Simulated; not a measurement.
**Ca on Zr(0001): change of the work function**

How does Ca on the hcp site change the work function of Zr(0001) as the layer fills?

Calculated with an electronic-structure code; plane-wave DFT, PBE, built-in PAW, in the first sound run; inputs show where later runs differ.

Report form: the programs' logs are mostly left out.

## 1. The starting structure

The cell holds 4 atoms: 4 Zr. Cell: a = 3.230 Å, b = 3.230 Å, c = 25.718 Å, α = 90.0°, β = 90.0°, γ = 60.0°. Vacuum lies along c.

## 2. The clean slab

The bare slab comes first, as the zero from which every change is counted. The two lowest layers are held at bulk places and the upper ones relax. The dipole correction removes the false field that a one-sided slab makes across the periodic vacuum, so each face gets a flat vacuum level of its own.

input.yaml

```yaml
crystal:
  lattice:
    - [3.23, 0.0, 0.0]
    - [1.615, 2.7972620542, 0.0]
    - [0.0, 0.0, 25.718085]
  atoms:
    - { symbol: Zr, position: [0.6666666667, 0.6666666667, 0.3499482951] }
    - { symbol: Zr, position: [0.0, 0.0, 0.449982765] }
    - { symbol: Zr, position: [0.6666666667, 0.6666666667, 0.550017235] }
    - { symbol: Zr, position: [0.0, 0.0, 0.6500517049] }
kpoints:
  mp_grid: { grid: [11, 11, 1] }
hamiltonian:
  xc: pbe
scf:
  occupations: { method: fermi_dirac, width: 0.1 }
  convergence: { dr2_threshold: 1.0e-08 }
efield:
  axis: 3
  dipole_correction: true
  ramp_position: 0.97
  ramp_width: 0.06
relax:
  f_tol: 0.02
  max_steps: 60
  constraints: [{ sites: [0, 1] }]
output:
  write_potential: true
  write_density: true
  volumetric_format: npy
```

Run with:

```console
> dft run input.yaml --threads 4 --pin off --max-ram 12288MiB --backend cpu --events-out ev --progress --plain --runs-dir out
```

It took 12 s on 4 threads of Arm Neoverse V2, shared host; peak memory 0.54 GiB; 42 s of CPU time.

The steps of the relaxation:

| step | energy less that of the first step (eV) | largest force component (eV/Å) |
| --- | --- | --- |
| 1 | 0.0000 | 0.6182 |
| 2 | -0.0231 | 0.4879 |
| 3 | -0.0399 | 0.0591 |
| 4 | -0.0403 | 0.0077 |

The run keeps the 6 symmetry operations that it works with, so distortions that break them were not tested.

The atoms that moved most (Å):

| atom | dx | dy | dz | length |
| --- | --- | --- | --- | --- |
| Zr3 | 0.000 | 0.000 | 0.099 | 0.099 |
| Zr4 | 0.000 | 0.000 | -0.038 | 0.038 |

The relaxed structure:

```xyz
4
Lattice="3.2300 0.0000 0.0000 1.6150 2.7973 0.0000 0.0000 0.0000 25.7181" Properties=species:S:1:pos:R:3
Zr    3.2300    1.8648    9.0000
Zr    0.0000    0.0000   11.5727
Zr    3.2300    1.8648   14.2442
Zr    0.0000    0.0000   16.6803
```

This step gave:

```
energy at zero smearing   : -16733.4768 eV
work function, upper face : 4.166 eV
dipole along the normal   : 8.04e-4 e·Å
```

Running mean over 2.573 Å of the planar mean; the ramp of the sawtooth is left out. The electron's electrostatic potential energy less the Fermi level by z:

| z (Å) | electron's electrostatic potential energy less the Fermi level (eV) |
| --- | --- |
| 3.5 | 4.18 |
| 4.0 | 4.18 |
| 4.5 | 4.17 |
| 5.0 | 4.15 |
| 5.5 | 4.09 |
| 6.0 | 3.92 |
| 6.5 | 3.44 |
| 7.0 | 2.15 |
| 7.5 | -0.997 |
| 8.0 | -5.13 |
| 8.5 | -7.73 |
| 9.0 | -8.45 |
| 9.5 | -8.43 |
| 10.0 | -8.32 |
| 10.5 | -8.28 |
| 11.0 | -8.29 |
| 11.5 | -8.28 |
| 12.0 | -8.16 |
| 12.5 | -7.78 |
| 13.0 | -7.60 |
| 13.5 | -7.91 |
| 14.0 | -8.24 |
| 14.5 | -8.51 |
| 15.0 | -9.04 |
| 15.5 | -9.36 |
| 16.0 | -9.04 |
| 16.5 | -8.65 |
| 17.0 | -8.17 |
| 17.5 | -6.32 |
| 18.0 | -2.51 |
| 18.5 | 1.23 |
| 19.0 | 3.10 |
| 19.5 | 3.78 |
| 20.0 | 4.04 |
| 20.5 | 4.12 |
| 21.0 | 4.15 |
| 21.5 | 4.16 |
| 22.0 | 4.16 |
| 22.5 | 4.16 |

The relaxation took 4 steps and lowered the energy by 0.040 eV; the largest force on the free atoms ends at 0.0077 eV/Å.

The work function of the upper face is 4.17 eV.

## 3. The covered slab, k-mesh 4×4×1, coverage 0.111 ML

System of this step: Ca/Zr(0001). The cell holds 37 atoms: 36 Zr and 1 Ca. Cell: a = 9.690 Å, b = 9.690 Å, c = 28.859 Å, α = 90.0°, β = 90.0°, γ = 60.0°. Vacuum lies along c.

The clean slab as it ended is repeated in the plane and the adsorbate is set on one face; the cell's size fixes the coverage, and the k-mesh shrinks with it to keep the sampling density about even. Adsorbate and upper layers relax, since the dipole depends on the height.

input.yaml

```yaml
crystal:
  lattice:
    - [9.69, 0.0, 0.0]
    - [4.845, 8.3917861626, 0.0]
    - [0.0, 0.0, 28.8591507499]
  atoms:
    - { symbol: Zr, position: [0.2222222222, 0.2222222222, 0.3118594888] }
    - { symbol: Zr, position: [0.0, 0.0, 0.401006083] }
    - { symbol: Zr, position: [0.2222222222, 0.2222222222, 0.4935757147] }
    - { symbol: Zr, position: [0.0, 0.0, 0.5779889739] }
    - { symbol: Zr, position: [0.2222222222, 0.5555555556, 0.3118594888] }
    - { symbol: Zr, position: [0.0, 0.3333333333, 0.401006083] }
    - { symbol: Zr, position: [0.2222222222, 0.5555555556, 0.4935757147] }
    - { symbol: Zr, position: [0.0, 0.3333333333, 0.5779889739] }
[... 25 atom lines left out ...]
    - { symbol: Zr, position: [0.6666666667, 0.6666666667, 0.401006083] }
    - { symbol: Zr, position: [0.8888888889, 0.8888888889, 0.4935757147] }
    - { symbol: Zr, position: [0.6666666667, 0.6666666667, 0.5779889739] }
    - { symbol: Ca, position: [0.2222222222, 0.2222222222, 0.6881405112] }
kpoints:
  mp_grid: { grid: [4, 4, 1] }
hamiltonian:
  xc: pbe
scf:
  occupations: { method: fermi_dirac, width: 0.1 }
  convergence: { dr2_threshold: 1.0e-08 }
efield:
  axis: 3
  dipole_correction: true
  ramp_position: 0.97
  ramp_width: 0.06
relax:
  f_tol: 0.02
  max_steps: 60
  constraints:
    - { sites: [0, 1, 4, 5, 8, 9, 12, 13, 16, 17, 20, 21, 24, 25, 28, 29, 32, 33] }
output:
  bader: true
  write_potential: true
  write_density: true
  volumetric_format: npy
```

Wall time 13 min (4 threads); peak memory 9.9 GiB; 37 min of CPU time.

The steps of the relaxation:

| step | energy less that of the first step (eV) | largest force component (eV/Å) |
| --- | --- | --- |
| 1 | 0.0000 | 1.0289 |
| 2 | -0.2166 | 0.7975 |
| 3 | -0.3326 | 0.1759 |
| 4 | -0.3484 | 0.1057 |
| 5 | -0.3519 | 0.0179 |

Forces are held to the 6 operations that the run works with; a distortion that breaks them can't arise in this run.

The atoms that moved most (Å):

| atom | dx | dy | dz | length |
| --- | --- | --- | --- | --- |
| Ca37 | 0.000 | 0.000 | -0.495 | 0.495 |
| Zr3 | 0.000 | 0.000 | -0.119 | 0.119 |
| Zr28 | -0.012 | 0.007 | 0.098 | 0.099 |
| Zr12 | 0.000 | -0.014 | 0.098 | 0.099 |
| Zr4 | 0.012 | 0.007 | 0.098 | 0.099 |
| Zr20 | -0.023 | -0.013 | -0.080 | 0.084 |
| Zr8 | 0.023 | -0.013 | -0.080 | 0.084 |
| Zr16 | 0.000 | 0.027 | -0.080 | 0.084 |

Final coordinates:

```
Zr Ca
1.0
     9.69000    0.00000    0.00000
     4.84500    8.39179    0.00000
     0.00000    0.00000   28.85915
Zr Ca
36 1
Cartesian
  3.2300 1.8648 9.0000
  0.0000 0.0000 11.5727
  3.2300 1.8648 14.1250
  0.0119 0.0069 16.7783
  4.8450 4.6621 9.0000
  1.6150 2.7973 11.5727
  4.8257 4.6970 14.2334
  1.6380 2.7840 16.6003
  6.4600 7.4594 9.0000
  3.2300 5.5945 11.5727
  6.4202 7.4586 14.2334
  3.2300 5.5808 16.7783
  6.4600 1.8648 9.0000
  3.2300 0.0000 11.5727
  6.4806 1.8307 14.2334
  3.2300 0.0265 16.6003
  8.0750 4.6621 9.0000
  4.8450 2.7973 11.5727
  8.0750 4.6621 14.3027
  4.8220 2.7840 16.6003
  9.6900 7.4594 9.0000
  6.4600 5.5945 11.5727
  9.7298 7.4586 14.2334
  6.4383 5.6070 16.7334
  9.6900 1.8648 9.0000
  6.4600 0.0000 11.5727
  9.6694 1.8307 14.2334
  6.4481 0.0069 16.7783
  11.3050 4.6621 9.0000
  8.0750 2.7973 11.5727
  11.3243 4.6970 14.2334
  8.0750 2.7722 16.7334
  12.9200 7.4594 9.0000
  9.6900 5.5945 11.5727
  12.9200 7.4594 14.2806
  9.7117 5.6070 16.7334
  3.2300 1.8648 19.3646
```

Numbers from this step:

```yaml
energy_at_zero_smearing: -152418.8116 eV
work_function_upper_face: 2.942 eV
work_function_lower_face: 4.188 eV
dipole_along_the_normal: 0.5600 e·Å
step_between_the_vacuum_levels: -1.246 eV
```

Running mean over 2.573 Å of the planar mean; the ramp of the sawtooth is left out. Table of electron's electrostatic potential energy less the Fermi level by z:

| z (Å) | electron's electrostatic potential energy less the Fermi level (eV) |
| --- | --- |
| 4 | 4.18 |
| 5 | 4.16 |
| 6 | 3.92 |
| 7 | 2.13 |
| 8 | -5.12 |
| 9 | -8.44 |
| 10 | -8.32 |
| 11 | -8.29 |
| 12 | -8.17 |
| 13 | -7.68 |
| 14 | -8.26 |
| 15 | -8.88 |
| 16 | -8.86 |
| 17 | -8.14 |
| 18 | -3.18 |
| 19 | 1.68 |
| 20 | 2.23 |
| 21 | 2.68 |
| 22 | 2.90 |
| 23 | 2.94 |
| 24 | 2.94 |
| 25 | 2.94 |

The relaxation took 5 steps and lowered the energy by 0.35 eV; the largest force on the free atoms ends at 0.018 eV/Å.

The covered face has 2.94 eV, -1.22 eV against the clean one; the bare back face has moved by +0.01 eV, a measure of how thin the slab is.

## 4. The covered slab, k-mesh 6×6×1, coverage 0.25 ML

System of this step: Ca/Zr(0001). The cell holds 17 atoms: 16 Zr and 1 Ca. Its edges and angles: a = 6.460 Å, b = 6.460 Å, c = 28.859 Å, α = 90.0°, β = 90.0°, γ = 60.0°. Vacuum lies along c.

Another coverage, to see how the dipoles act on each other as their distance changes.

input.yaml

```yaml
crystal:
  lattice:
    - [6.46, 0.0, 0.0]
    - [3.23, 5.5945241084, 0.0]
    - [0.0, 0.0, 28.8591507499]
  atoms:
    - { symbol: Zr, position: [0.3333333333, 0.3333333333, 0.3118594888] }
    - { symbol: Zr, position: [0.0, 0.0, 0.401006083] }
    - { symbol: Zr, position: [0.3333333333, 0.3333333333, 0.4935757147] }
    - { symbol: Zr, position: [0.0, 0.0, 0.5779889739] }
    - { symbol: Zr, position: [0.3333333333, 0.8333333333, 0.3118594888] }
    - { symbol: Zr, position: [0.0, 0.5, 0.401006083] }
    - { symbol: Zr, position: [0.3333333333, 0.8333333333, 0.4935757147] }
    - { symbol: Zr, position: [0.0, 0.5, 0.5779889739] }
    - { symbol: Zr, position: [0.8333333333, 0.3333333333, 0.3118594888] }
    - { symbol: Zr, position: [0.5, 0.0, 0.401006083] }
    - { symbol: Zr, position: [0.8333333333, 0.3333333333, 0.4935757147] }
    - { symbol: Zr, position: [0.5, 0.0, 0.5779889739] }
    - { symbol: Zr, position: [0.8333333333, 0.8333333333, 0.3118594888] }
    - { symbol: Zr, position: [0.5, 0.5, 0.401006083] }
    - { symbol: Zr, position: [0.8333333333, 0.8333333333, 0.4935757147] }
    - { symbol: Zr, position: [0.5, 0.5, 0.5779889739] }
    - { symbol: Ca, position: [0.3333333333, 0.3333333333, 0.6881405112] }
kpoints:
  mp_grid: { grid: [6, 6, 1] }
hamiltonian:
  xc: pbe
scf:
  occupations: { method: fermi_dirac, width: 0.1 }
  convergence: { dr2_threshold: 1.0e-08 }
efield:
  axis: 3
  dipole_correction: true
  ramp_position: 0.97
  ramp_width: 0.06
relax:
  f_tol: 0.02
  max_steps: 60
  constraints: [{ sites: [0, 1, 4, 5, 8, 9, 12, 13] }]
output:
  bader: true
  dos: { projected: true, e_range: [-8, 4] }
  write_potential: true
  write_density: true
  volumetric_format: npy
  elf: true
```

Elapsed: 3.1 min, on 4 threads; peak memory 3 GiB; 12 min of CPU time.

Relaxation path:

| step | energy less that of the first step (eV) | largest force component (eV/Å) |
| --- | --- | --- |
| 1 | 0.0000 | 0.9738 |
| 2 | -0.2038 | 0.8003 |
| 3 | -0.3276 | 0.2047 |
| 4 | -0.3457 | 0.1241 |
| 5 | -0.3487 | 0.0292 |
| 6 | -0.3490 | 0.0086 |

The run keeps the 6 symmetry operations that it works with, so distortions that break them were not tested.

The atoms that moved most (Å):

| atom | dx | dy | dz | length |
| --- | --- | --- | --- | --- |
| Ca17 | 0.000 | 0.000 | -0.423 | 0.423 |
| Zr4 | 0.000 | 0.000 | 0.214 | 0.214 |
| Zr3 | 0.000 | 0.000 | -0.115 | 0.115 |
| Zr8 | 0.041 | -0.024 | -0.013 | 0.049 |
| Zr12 | 0.000 | 0.047 | -0.013 | 0.049 |
| Zr16 | -0.041 | -0.024 | -0.013 | 0.049 |
| Zr15 | 0.027 | 0.016 | 0.008 | 0.033 |
| Zr11 | 0.000 | -0.032 | 0.008 | 0.033 |

Numbers from this step:

```
energy at zero smearing        : -68751.3165 eV
work function, upper face      : 2.245 eV
work function, lower face      : 4.185 eV
dipole along the normal        : 0.3876 e·Å
step between the vacuum levels : -1.941 eV
```

Running mean over 2.573 Å of the planar mean; the ramp of the sawtooth is left out. Electron's electrostatic potential energy less the Fermi level against z:

| z (Å) | electron's electrostatic potential energy less the Fermi level (eV) |
| --- | --- |
| 4 | 4.18 |
| 5 | 4.16 |
| 6 | 3.92 |
| 7 | 2.13 |
| 8 | -5.12 |
| 9 | -8.44 |
| 10 | -8.31 |
| 11 | -8.28 |
| 12 | -8.18 |
| 13 | -7.76 |
| 14 | -8.26 |
| 15 | -8.72 |
| 16 | -8.67 |
| 17 | -8.11 |
| 18 | -3.80 |
| 19 | 0.138 |
| 20 | 0.357 |
| 21 | 1.40 |
| 22 | 2.08 |
| 23 | 2.21 |
| 24 | 2.24 |
| 25 | 2.24 |

The density of states has structure finer than the step of the table below, so its rows give means over 0.25 eV, whole bins alone (the curve runs from -8 to 1.05 eV). Peaks (eV: height): -2.740: 69.7, -1.320: 38.7, -0.840: 61.8, -0.750: 47.1, -0.090: 44.7, 0.300: 51.3, 0.810: 52.5.

Table of density of states by energy, zero at the Fermi level; means over each step:

energy (eV), density of states (states/eV a cell) and a bar:
```
    -5.50        0.0 
    -5.25        0.2 
    -5.00        1.1 #
    -4.75        1.2 #
    -4.50        1.2 #
    -4.25        2.3 ##
    -4.00        3.2 ###
    -3.75        2.7 ##
    -3.50        2.5 ##
    -3.25        7.8 #######
    -3.00        3.5 ###
    -2.75       17.1 ###############
    -2.50       16.5 ##############
    -2.25       19.2 #################
    -2.00       22.8 ####################
    -1.75       16.0 ##############
    -1.50       19.3 #################
    -1.25       22.4 ###################
    -1.00       22.6 ####################
    -0.75       31.9 ############################
    -0.50       13.3 ###########
    -0.25       25.5 ######################
     0.00       25.6 ######################
     0.25       29.2 #########################
     0.50       28.0 ########################
     0.75       34.7 ##############################
```

Projected DOS per atom over height of the atomic layer and energy from the Fermi level. Layers: Zr4 Zr4 Zr4 Zr4 Ca from below.

Ten even steps from '0' (0.00 states/eV) to '9' (2.22 states/eV), each cell a mean:
```
88792
95572
95571
74451
67671
55574
44451
56750
35540
23320
11110
00000
00000
00000
00000
00000
00000
00000
00000
00000
00000
00000
```
Columns: height of the atomic layer (Å) from 9 to 19.4; rows upwards: energy from the Fermi level (eV) from -7.96 to 1.04.

Electrostatic potential energy in the ca plane at fractional y = 0.328, with atoms of Zr and Ca within 0.2 Å of it. With pseudopotentials it is smooth inside the atoms' cores, unlike the true potential.

Ten even steps from '0' (-50 eV) to '9' (7 eV), each cell a mean:
```
99988899875347899888999999999999999999999999
89999999840003799999999999999999999999999999
89999999730002799999999999999999999999999999
89999999840003799999999999999999999999999999
99988899874346899888999999999999999999999999
99877889988788998778899999999999999999999999
99866789999999998667899999999999999999999999
99876789998899998767899998889999999999999999
99888899876678998878999876678999999999999999
89999999751036899989999742257899999999999999
89999998620004899999998610026899999999999999
89999998610004899999998610026899999999999999
89999999741026899999999742247899999999999999
99888899876578998888999876678999999999999999
99877789998889998767899998889999999999999999
98866789999999998667899999999999999999999999
99877889998888998778899999999999999999999999
```
Columns run along c (16.0 Å, from fractional 0.35 to 0.91 of the cell; values clipped at the 3rd and 97th percentile), rows up along a (6.5 Å). Atoms in or near the plane, at fractional coordinates: Zr at (0.49, 0.33), Zr at (0.49, 0.84), Ca at (0.67, 0.33).

ELF in the ca plane at fractional y = 0.328, with atoms of Zr and Ca within 0.2 Å of it. It is the smooth field of the valence electrons, not physical close to the nuclei.

Values, 9 rows by 16 columns, each cell a mean:
```
0.37 0.34 0.35 0.44 0.63 0.28 0.35 0.32 0.44 0.34 0.18 0.07 0.02 0.00 0.00 0.00
0.48 0.62 0.47 0.57 0.55 0.39 0.62 0.48 0.43 0.28 0.13 0.04 0.01 0.00 0.00 0.00
0.30 0.23 0.29 0.32 0.48 0.24 0.24 0.24 0.46 0.38 0.21 0.10 0.03 0.00 0.00 0.00
0.24 0.33 0.24 0.31 0.26 0.28 0.34 0.24 0.42 0.16 0.15 0.28 0.15 0.03 0.00 0.00
0.27 0.23 0.26 0.30 0.35 0.26 0.24 0.29 0.25 0.44 0.13 0.39 0.42 0.10 0.01 0.00
0.45 0.57 0.44 0.58 0.60 0.38 0.54 0.52 0.44 0.83 0.41 0.38 0.61 0.19 0.02 0.00
0.40 0.43 0.38 0.55 0.62 0.34 0.41 0.45 0.37 0.82 0.34 0.38 0.57 0.17 0.01 0.00
0.25 0.25 0.24 0.25 0.26 0.27 0.27 0.26 0.27 0.21 0.09 0.37 0.33 0.07 0.01 0.00
0.24 0.29 0.24 0.28 0.24 0.26 0.30 0.22 0.47 0.26 0.20 0.22 0.09 0.02 0.00 0.00
```
Columns run along c (16.0 Å, from fractional 0.35 to 0.91 of the cell), rows up along a (6.5 Å). Atoms in or near the plane, at fractional coordinates: Zr at (0.49, 0.33), Zr at (0.49, 0.84), Ca at (0.67, 0.33).

Valence density in the ca plane at fractional y = 0.328, with atoms of Zr and Ca within 0.2 Å of it. It is the smooth field of the valence electrons, not physical close to the nuclei.

Ten steps, logarithmic in the rise over the least value, from '0' (0.0 e/Å³) to '9' (5.7 e/Å³), each cell a mean:
```
33333322346765333333221100000000000000000000
33333323468987433332211100000000000000000000
33333323479898533332211100000000000000000000
33333323468987433332211100000000000000000000
33333322346775333333221100000000000000000000
23344332233443333443221110000000000000000000
23355432222332233554321111000000000000000000
23345432223333233554322111110000000000000000
23334332345543333443322234431000000000000000
33333333468875333333222468863100000000000000
33333333589986433333223589985200000000000000
33333333589887433333223589985200000000000000
33333333468875333333222478863100000000000000
23333332345653333443322235531000000000000000
23345432223333233554322111110000000000000000
23455432222332234554321111000000000000000000
23344332233433333444321110000000000000000000
```
Columns run along c (16.0 Å, from fractional 0.35 to 0.91 of the cell), rows up along a (6.5 Å). Atoms in or near the plane, at fractional coordinates: Zr at (0.49, 0.33), Zr at (0.49, 0.84), Ca at (0.67, 0.33).

The relaxation took 6 steps and lowered the energy by 0.35 eV; the largest force on the free atoms ends at 0.0086 eV/Å.

By hand: a sheet of dipoles makes a step −p/(ε₀A) in the electron's potential. With e/ε₀ = 180.95 V·Å, p = 0.3876 e·Å and A = 36.14 Å², that is −180.95 × (0.3876) / 36.14 = -1.941 eV, and the two vacuum levels of the run differ by -1.941 eV.

The covered face has 2.24 eV, -1.92 eV against the clean one; the bare back face has moved by +0.00 eV, a measure of how thin the slab is.

## 5. Work function against coverage

This step: plane-wave DFT, PBE, built-in PAW; work function against coverage.

The runs are now put side by side.

Numbers from this step:

* work function of the clean face: 4.166 eV
* largest change of the work function: -1.922 eV

Work function of the covered face against coverage:

| coverage (adsorbates/nm²) | work function of the covered face (eV) |
| --- | --- |
| 0.00 | 4.17 |
| 1.23 | 2.94 |
| 2.77 | 2.24 |

The dipole per adsorbate comes from the change of the cell's dipole. Coverage, by row:

| coverage (1/nm²) | coverage (ML) | work function (eV) | change (eV) | dipole per adsorbate, positive end outwards (debye) | mean height of the added atoms over the highest substrate atom (Å) |
| --- | --- | --- | --- | --- | --- |
| 1.23 | 0.1111 | 2.942 | -1.224 | 2.655 | 2.586 |
| 2.767 | 0.25 | 2.245 | -1.922 | 1.846 | 2.542 |

## 6. The slab at 0.25 ML, atoms frozen

This step: plane-wave DFT, PBE, built-in PAW.

To see where the charge goes, the covered slab, the bare substrate and the adsorbate layer are each run at the same frozen positions and on the same grid.

input.yaml

```yaml
crystal:
  lattice:
    - [6.46, 0.0, 0.0]
    - [3.23, 5.5945241084, 0.0]
    - [0.0, 0.0, 28.8591507499]
  atoms:
    - { symbol: Zr, position: [0.3333333333, 0.3333333333, 0.3118594888] }
    - { symbol: Zr, position: [0.0, 0.0, 0.401006083] }
    - { symbol: Zr, position: [0.3333333333, 0.3333333333, 0.4895861784] }
    - { symbol: Zr, position: [0.0, 0.0, 0.5854056141] }
    - { symbol: Zr, position: [0.3333333333, 0.8333333333, 0.3118594888] }
    - { symbol: Zr, position: [0.0, 0.5, 0.401006083] }
    - { symbol: Zr, position: [0.3276787935, 0.8361606033, 0.4938690436] }
    - { symbol: Zr, position: [0.0084030979, 0.4957984511, 0.5775498095] }
    - { symbol: Zr, position: [0.8333333333, 0.3333333333, 0.3118594888] }
    - { symbol: Zr, position: [0.5, 0.0, 0.401006083] }
    - { symbol: Zr, position: [0.8361606033, 0.3276787935, 0.4938690436] }
    - { symbol: Zr, position: [0.4957984511, 0.0084030979, 0.5775498095] }
    - { symbol: Zr, position: [0.8333333333, 0.8333333333, 0.3118594888] }
    - { symbol: Zr, position: [0.5, 0.5, 0.401006083] }
    - { symbol: Zr, position: [0.8361606033, 0.8361606033, 0.4938690436] }
    - { symbol: Zr, position: [0.4957984511, 0.4957984511, 0.5775498095] }
    - { symbol: Ca, position: [0.3333333333, 0.3333333333, 0.6734901142] }
kpoints:
  mp_grid: { grid: [6, 6, 1] }
hamiltonian:
  xc: pbe
scf:
  occupations: { method: fermi_dirac, width: 0.1 }
  convergence: { dr2_threshold: 1.0e-08 }
efield:
  axis: 3
  dipole_correction: true
  ramp_position: 0.97
  ramp_width: 0.06
output:
  write_potential: true
  write_density: true
  volumetric_format: npy
```

Elapsed: 37 s, on 4 threads; peak memory 2.8 GiB.

Numbers from this step:

| Property | Result |
| --- | --- |
| dipole along the normal | 0.3875 e·Å |
| step between the vacuum levels | -1.940 eV |

The work function of the upper face is 2.25 eV.

[end of part 1 of 2]

[Logs are printed without paths, hosts, clocks, repeated set-up lines and the standing remarks that a program may print on its own settings, such as how far it seeks lower states.]

[Hosts, paths, dates, database ids (printed as entryN), source tags and the programs' standing remarks are cut or masked in the printed files.]

[Maps of the electrostatic potential energy from the program leave out the sawtooth potential of an applied field or a dipole correction, so their vacuum need not be flat; planar profiles and work functions include it.]

[The density of states shown here was stored with 400 of the rows of the run's finer table, so its peaks can read low, often by over a quarter, or be missed, and its means over a window can be off by a tenth or more.]
